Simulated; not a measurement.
# Thickness series of a Cd/SiC/TaN junction, part 6 of 7

Wanted: T(E), the conductance and its decay constant for Cd/SiC/TaN. The lower electrode is Cd hcp(0001), the upper one TaN rock salt(111); the barrier is SiC zinc blende(111) (whole bilayers). In the first transport cell, after relaxation, the nearest pair of electrode and barrier is Cd–C at 2.25 Å, along the normal, at the lower face and Ta–Si at 2.99 Å, at a slant, at the upper one. All share a net of side 3.097 Å, which strains the lower electrode by +2.2 %, the upper one by -0.9 % and the barrier by +0.0 %, against typed lattice constants near PBE's. The first steps treat the bulk electrodes alone.

PBE DFT, plane waves, PAW files (the session's first sound run).

So far, transmission at the Fermi level (a spin, zone mean): step 5 (the open system: T(E)) 0.0684; step 7 (conductance, 32 atoms) 0.0885; step 8 (conductance on a fine mesh, atomic planes in the barrier 8, gap between the …) 0.0485; step 9 (conductance, atomic planes in the barrier 10, gap between the electrodes 15.39 Å) 0.0253; step 10 (conductance, atomic planes in the barrier 12, gap between the electrodes 17.91 Å) 0.00647.

## Step 13: A check of the settings, 32 atoms: basis.ecutwfc = "550 eV"

This step: PBE DFT, plane waves, PAW files; ballistic transmission by layer matching between semi-infinite leads; changed: basis.ecutwfc = "550 eV".

System of this step: Cd/SiC/TaN. The cell holds 32 atoms: 11 Cd, 3 C, 3 Si, 8 Ta and 7 N. Its edges and angles: a = 3.097 Å, b = 3.097 Å, c = 70.657 Å, α = 90.0°, β = 90.0°, γ = 120.0°. Regions: left electrode, 11 atoms (11 Cd); barrier, 6 atoms (3 C and 3 Si); right electrode, 15 atoms (8 Ta and 7 N). Vacuum lies along c.

It is meant to test whether the cutoff is converged. Where the input is shown as a difference, that is against the step before, not the twin.

Contents of input.yaml:

```yaml
crystal:
  lattice:
    - [3.097, 0.0, 0.0]
    - [-1.5485, 2.6820806755, 0.0]
    - [0.0, 0.0, 70.6569547756]
  atoms:
    - { symbol: Cd, position: [0.33333333, 0.66666667, 0.0990702192] }
    - { symbol: Cd, position: [0.0, 0.0, 0.1397013634] }
    - { symbol: Cd, position: [0.33333333, 0.66666667, 0.1803325076] }
    - { symbol: Cd, position: [0.0, 0.0, 0.2209636518] }
    - { symbol: Cd, position: [0.33333333, 0.66666667, 0.261594796] }
    - { symbol: Cd, position: [0.0, 0.0, 0.3022259402] }
    - { symbol: Cd, position: [0.33333333, 0.66666667, 0.3428570844] }
    - { symbol: Cd, position: [0.0, 0.0, 0.3834882286] }
    - { symbol: Cd, position: [0.33333333, 0.66666667, 0.4241193727] }
    - { symbol: Cd, position: [0.0, 0.0, 0.4647505169] }
    - { symbol: Cd, position: [0.33333333, 0.66666667, 0.4996541604] }
    - { symbol: C, position: [0.33333333, 0.66666667, 0.5315143852] }
    - { symbol: Si, position: [0.66666667, 0.33333333, 0.5392196821] }
    - { symbol: C, position: [0.66666667, 0.33333333, 0.5665930889] }
    - { symbol: Si, position: [0.0, 0.0, 0.5751862672] }
    - { symbol: C, position: [0.0, 0.0, 0.6023498464] }
    - { symbol: Si, position: [0.33333333, 0.66666667, 0.6120250655] }
    - { symbol: Ta, position: [0.66666667, 0.33333333, 0.6458883022] }
    - { symbol: "N", position: [0.0, 0.0, 0.6637873404] }
    - { symbol: Ta, position: [0.33333333, 0.66666667, 0.6820290666] }
    - { symbol: "N", position: [0.66666667, 0.33333333, 0.7002707928] }
    - { symbol: Ta, position: [0.0, 0.0, 0.718512519] }
    - { symbol: "N", position: [0.33333333, 0.66666667, 0.7367542452] }
    - { symbol: Ta, position: [0.66666667, 0.33333333, 0.7549959713] }
    - { symbol: "N", position: [0.0, 0.0, 0.7732376975] }
    - { symbol: Ta, position: [0.33333333, 0.66666667, 0.7914794237] }
    - { symbol: "N", position: [0.66666667, 0.33333333, 0.8097211499] }
    - { symbol: Ta, position: [0.0, 0.0, 0.8279628761] }
    - { symbol: "N", position: [0.33333333, 0.66666667, 0.8462046022] }
    - { symbol: Ta, position: [0.66666667, 0.33333333, 0.8644463284] }
    - { symbol: "N", position: [0.0, 0.0, 0.8826880546] }
    - { symbol: Ta, position: [0.33333333, 0.66666667, 0.9009297808] }
kpoints:
  mp_grid: { grid: [12, 12, 1] }
scf:
  occupations: { method: fermi_dirac, width: 0.1 }
  max_iter: 150
hamiltonian:
  xc: pbe
output:
  transmission:
    kmesh: [12, 12]
    e_range: [-2, 3]
    de: 0.1
    leads: [[4, 6], [24, 26]]
  dos: { projected: true, e_range: [-6, 5], de: 0.05 }
  write_potential: true
  write_density: true
  volumetric_format: npy
basis:
  ecutwfc: "550 eV"
```

On the command line:

```sh
$ dft run input.yaml --threads 4 --pin off --max-ram 10240MiB --backend cpu --events-out ev --progress --plain --runs-dir out
```

Numbers of over 12 decimals in the logs are rounded to 6 here.

The program printed:

```text
[...]
Crystal: 32 atoms, lattice volume = 586.905 Å³
Basis set: ecut = 550 eV, 17029 PW (Γ)
Bands: 230, of which v1, the nominal top of the filled ones, is band 192 counted from 1 (191 counted from 0)
Symmetry: 6 space group operations
[...]
k-points: 19 of 144 (time reversal used)
[...]
SCF iter   1: F=—  HF=-175617.028424 eV  |F-HF|=—  |Δ(HF+E_count)|=         —  Δρ=1.55e-2  dr2=9.15e2  ethr=1.77e-3  ⟨swp⟩=7.1  Hψ=17697  notcnv=0  defer=63
[...]
SCF iter  10: F=-175615.020070 eV  HF=-175615.020070 eV  |F-HF|=6.47e-8  |Δ(HF+E_count)|=   3.34e-8  Δρ=1.49e-6  dr2=7.18e-8  ethr=2.61e-11  ⟨swp⟩=14.7  Hψ=15362  notcnv=0
SCF 1 converged in 10 iterations: F = -175615.020070 eV  dr2 = 7.18e-8
[...]
transmission: 124 of 1197 steps passed
transmission: 242 of 1197 steps passed
[...]
transmission: 1197 of 1197 steps passed
[...]
SCF converged after 10 iterations
Free energy (F): -175615.020070 eV
[...]
Internal energy: -175614.608989 eV  (E = F + TS)
E sigma→0 (E₀):  -175614.814529 eV
Entropy (-TS):   -0.411080 eV (-12.846 meV/atom)
Fermi energy:    12.227618 eV
[...]
--- Band table (eV; the first three rows and the last of 19) ---
  k-point 0: bands = [... 188 lower, 11.2245, 11.2245, 11.2945, 11.2945, 11.4017, 11.7055, 11.7055, 11.7398, ... 34 higher]
  k-point 1: bands = [... 188 lower, 11.1177, 11.1481, 11.2784, 11.4313, 11.4543, 11.5999, 11.6282, 11.7349, ... 34 higher]
  k-point 2: bands = [... 188 lower, 11.1511, 11.3706, 11.3707, 11.4699, 11.6571, 11.8167, 11.9514, 12.0387, ... 34 higher]
  k-point 18: bands = [... 188 lower, 12.5301, 12.5307, 12.5662, 12.6657, 12.7024, 12.8444, 12.8715, 12.8757, ... 34 higher]
--- Transmission ---
  basis      : 91 plane waves across, 63 finite elements along
  points     : 19, standing for a mesh of 12 x 12
[...]
channels       : 7.430556e-1 a spin
[...]
slowest decay  : 0.0102 /Å at (0.2500, 0.0833)
[...]
channels       : 1.791667e0 a spin
[...]
slowest decay  : 0.0323 /Å at (0.3333, 0.3333)
  junction   : crystal 0 to crystal 1, 19.92 to 53.21 Å
    transmission   : 6.834918e-2 a spin
[...]
```

It took 9 min on 4 threads of Arm Neoverse N1, shared host; peak memory 6.3 GiB; 36 min of CPU time.

This step gave:

```yaml
free_energy: -175615.0201 eV
fermi_energy: 12.23 eV
transmission_at_the_fermi_level_a_spin_zone_mean: 0.06835
channels_of_the_lower_lead: 0.7431
channels_of_the_upper_lead: 1.792
potential_step_in_the_lower_lead: 23.7 meV
potential_step_in_the_upper_lead: 13.7 meV
```

One spin. The transmission, zone mean by energy, zero at the Fermi level:

energy (eV), transmission, zone mean and a bar:
```
    -2.00      0.338 #########################
    -1.90      0.361 ###########################
    -1.80      0.293 ######################
    -1.70      0.314 #######################
    -1.50      0.400 ##############################
    -1.30      0.273 ####################
    -1.10      0.197 ##############
    -1.00      0.183 #############
    -0.80      0.217 ################
    -0.70      0.221 ################
    -0.60      0.181 #############
    -0.40      0.141 ##########
    -0.30      0.115 ########
    -0.10      0.072 ####
     0.00      0.068 ####
     0.10      0.054 ###
     0.20      0.042 ##
     0.40      0.040 ##
     0.60      0.021 
     0.80      0.021 
     0.90      0.020 
     1.10      0.015 
     1.30      0.019 
     1.40      0.018 
     1.60      0.020 
     1.80      0.018 
     2.00      0.018 
     2.10      0.018 
     2.30      0.029 #
     2.50      0.073 #####
     2.70      0.071 ####
     2.80      0.019 
     3.00      0.090 ######
```

One spin. The open channels, zone mean by energy, zero at the Fermi level:

| energy (eV) | lower lead | upper lead |
| --- | --- | --- |
| -2.00 | 0.694 | 1.03 |
| -1.90 | 0.715 | 1.21 |
| -1.70 | 0.840 | 1.25 |
| -1.60 | 0.840 | 1.33 |
| -1.50 | 0.882 | 1.33 |
| -1.30 | 0.757 | 1.33 |
| -1.20 | 0.757 | 1.33 |
| -1.10 | 0.840 | 1.46 |
| -0.90 | 0.799 | 1.54 |
| -0.80 | 0.882 | 1.54 |
| -0.60 | 0.674 | 1.58 |
| -0.50 | 0.674 | 1.75 |
| -0.40 | 0.590 | 1.83 |
| -0.20 | 0.576 | 1.79 |
| -0.10 | 0.618 | 1.96 |
| 0.00 | 0.743 | 1.79 |
| 0.20 | 0.993 | 1.93 |
| 0.30 | 0.993 | 1.85 |
| 0.40 | 1.09 | 1.81 |
| 0.60 | 0.840 | 2.01 |
| 0.70 | 1.01 | 2.10 |
| 0.80 | 1.13 | 2.22 |
| 1.00 | 1.02 | 2.26 |
| 1.10 | 1.13 | 2.35 |
| 1.20 | 1.13 | 2.60 |
| 1.40 | 1.13 | 2.56 |
| 1.50 | 1.22 | 2.77 |
| 1.60 | 1.22 | 2.69 |
| 1.80 | 1.22 | 2.71 |
| 1.90 | 1.19 | 2.56 |
| 2.10 | 1.19 | 2.52 |
| 2.20 | 1.36 | 2.54 |
| 2.30 | 1.36 | 2.5 |
| 2.50 | 1.19 | 2.29 |
| 2.60 | 1.19 | 2.25 |
| 2.70 | 1.51 | 2.04 |
| 2.90 | 1.28 | 2.12 |
| 3.00 | 1.32 | 2 |

Transmission over k1 and k2. At 0.0000 eV from the Fermi level.

Ten even steps from '_' (0.000) to '@' (0.255):
```
==____________==__::::__
--______________--::__::
______::++++::______::::
--____++##@@##++____--__
==____++@@####@@++____==
@@____::####**####::____
====____++@@####@@++____
--__--____++##@@##++____
__::::______::++++::____
--::__::--______________
==__::::__==____________
@@==--__--==@@==--__--==
```
Columns: k1 (b1) from -0.5 to 0.417; rows upwards: k2 (b2) from -0.5 to 0.417.

Open channels of the lower lead over k1 and k2. At 0.0000 eV from the Fermi level.

Values, 12 rows by 12 columns:
```
2.00 0.00 0.00 0.00 0.00 0.00 0.00 2.00 0.00 1.00 1.00 0.00
1.00 0.00 0.00 0.00 1.00 0.00 0.00 0.00 1.00 1.00 2.00 1.00
1.00 0.00 0.00 1.00 1.00 1.00 1.00 0.00 0.00 1.00 1.00 1.00
1.00 0.00 1.00 1.00 1.00 1.00 1.00 1.00 1.00 0.00 1.00 0.00
2.00 0.00 0.00 1.00 1.00 1.00 1.00 1.00 1.00 0.00 0.00 2.00
2.00 0.00 0.00 1.00 1.00 1.00 1.00 1.00 1.00 1.00 0.00 0.00
2.00 2.00 0.00 0.00 1.00 1.00 1.00 1.00 1.00 1.00 0.00 0.00
1.00 0.00 1.00 0.00 1.00 1.00 1.00 1.00 1.00 1.00 1.00 0.00
1.00 1.00 1.00 1.00 0.00 0.00 1.00 1.00 1.00 1.00 0.00 0.00
1.00 1.00 2.00 1.00 1.00 0.00 0.00 0.00 1.00 0.00 0.00 0.00
2.00 0.00 1.00 1.00 0.00 2.00 0.00 0.00 0.00 0.00 0.00 0.00
2.00 2.00 1.00 1.00 1.00 2.00 2.00 2.00 1.00 1.00 1.00 2.00
```
Columns: k1 (b1) from -0.5 to 0.417; rows upwards: k2 (b2) from -0.5 to 0.417.

Open channels of the upper lead over k1 and k2. At 0.0000 eV from the Fermi level.

Ten even steps from '0' (0.00) to '9' (3.00):
```
336666333333
363636363303
666999966633
363999993633
366999999663
333999999933
336699999966
333639999936
633666999966
330336363636
333333366663
333633333633
```
Columns: k1 (b1) from -0.5 to 0.417; rows upwards: k2 (b2) from -0.5 to 0.417.

Projected DOS an atom over height of the atomic layer and energy from the Fermi level. Layers: Cd Cd Cd Cd Cd Cd Cd Cd Cd Cd Cd C Si C Si C Si Ta N Ta N Ta N Ta N Ta N Ta N Ta N Ta; projections on atoms miss part of the total, and the computed bands can run out at the top of the range; a column is the mean of 2 neighbouring layers, the last of those left over.

Values in states/eV, 22 rows by 16 columns, each cell a mean:
```
0.00 0.00 0.00 0.00 0.00 0.04 0.11 0.14 0.26 0.19 0.18 0.20 0.17 0.21 0.15 0.22
0.02 0.04 0.03 0.03 0.03 0.10 0.14 0.17 0.76 0.44 0.46 0.45 0.45 0.49 0.45 0.65
0.03 0.03 0.03 0.03 0.04 0.11 0.18 0.21 0.84 0.47 0.44 0.41 0.39 0.41 0.43 0.51
0.06 0.03 0.04 0.04 0.03 0.08 0.12 0.14 0.63 0.60 0.84 0.85 0.88 0.88 0.59 0.57
0.05 0.05 0.06 0.06 0.06 0.11 0.09 0.09 0.43 0.75 0.80 0.83 0.83 0.83 0.81 0.93
0.08 0.08 0.08 0.08 0.08 0.09 0.05 0.06 0.63 1.01 0.97 0.93 0.93 0.96 1.05 0.84
0.10 0.11 0.10 0.09 0.13 0.12 0.03 0.06 0.72 0.90 0.87 0.90 0.91 0.87 0.93 1.04
0.13 0.11 0.13 0.13 0.18 0.11 0.02 0.06 0.55 0.78 0.75 0.67 0.63 0.66 0.69 0.82
0.17 0.17 0.16 0.17 0.15 0.10 0.03 0.06 0.49 0.63 0.46 0.49 0.53 0.48 0.59 0.65
0.19 0.22 0.23 0.21 0.16 0.18 0.05 0.14 0.66 0.37 0.38 0.40 0.37 0.36 0.42 0.50
0.09 0.09 0.09 0.10 0.11 0.20 0.09 0.14 0.64 0.37 0.37 0.39 0.41 0.39 0.35 0.78
0.15 0.15 0.15 0.13 0.13 0.29 0.20 0.16 0.41 0.31 0.36 0.34 0.33 0.39 0.27 0.88
0.20 0.16 0.16 0.18 0.18 0.49 0.37 0.29 0.42 0.25 0.32 0.31 0.30 0.33 0.24 0.67
0.23 0.25 0.25 0.23 0.21 0.60 0.51 0.49 0.50 0.25 0.29 0.26 0.27 0.26 0.27 0.48
0.24 0.22 0.22 0.24 0.23 0.53 0.45 0.45 0.52 0.20 0.21 0.22 0.23 0.19 0.25 0.32
0.27 0.26 0.25 0.24 0.22 0.45 0.48 0.43 0.58 0.20 0.14 0.17 0.17 0.16 0.25 0.22
0.27 0.27 0.28 0.27 0.24 0.42 0.55 0.42 0.43 0.17 0.12 0.12 0.11 0.12 0.16 0.10
0.26 0.24 0.22 0.22 0.25 0.37 0.52 0.46 0.35 0.12 0.09 0.09 0.09 0.10 0.10 0.06
0.25 0.20 0.22 0.23 0.17 0.29 0.36 0.36 0.24 0.07 0.07 0.08 0.09 0.09 0.07 0.04
0.24 0.24 0.25 0.25 0.25 0.31 0.42 0.45 0.26 0.10 0.14 0.17 0.17 0.16 0.13 0.08
0.19 0.17 0.18 0.18 0.20 0.26 0.37 0.40 0.29 0.28 0.34 0.34 0.32 0.34 0.36 0.31
0.16 0.20 0.17 0.19 0.14 0.20 0.19 0.20 0.26 0.54 0.49 0.45 0.49 0.47 0.45 0.62
```
Columns: height of the atomic layer (Å) from 8.44 to 63.0 (not evenly spaced); rows upwards: energy from the Fermi level (eV) from -6 to 5.

The transmission at the Fermi level, both spins, is 0.137 against 0.137 in the twin: no change within 1 %, at 1.4 times the CPU time.

[end of part 6 of 7]

[Logs are printed without paths, hosts, clocks, repeated set-up lines and the standing remarks that a program may print on its own settings, such as how far it seeks lower states.]

[Hosts, paths, dates, database ids (printed as entryN), source tags and the programs' standing remarks are cut or masked in the printed files.]
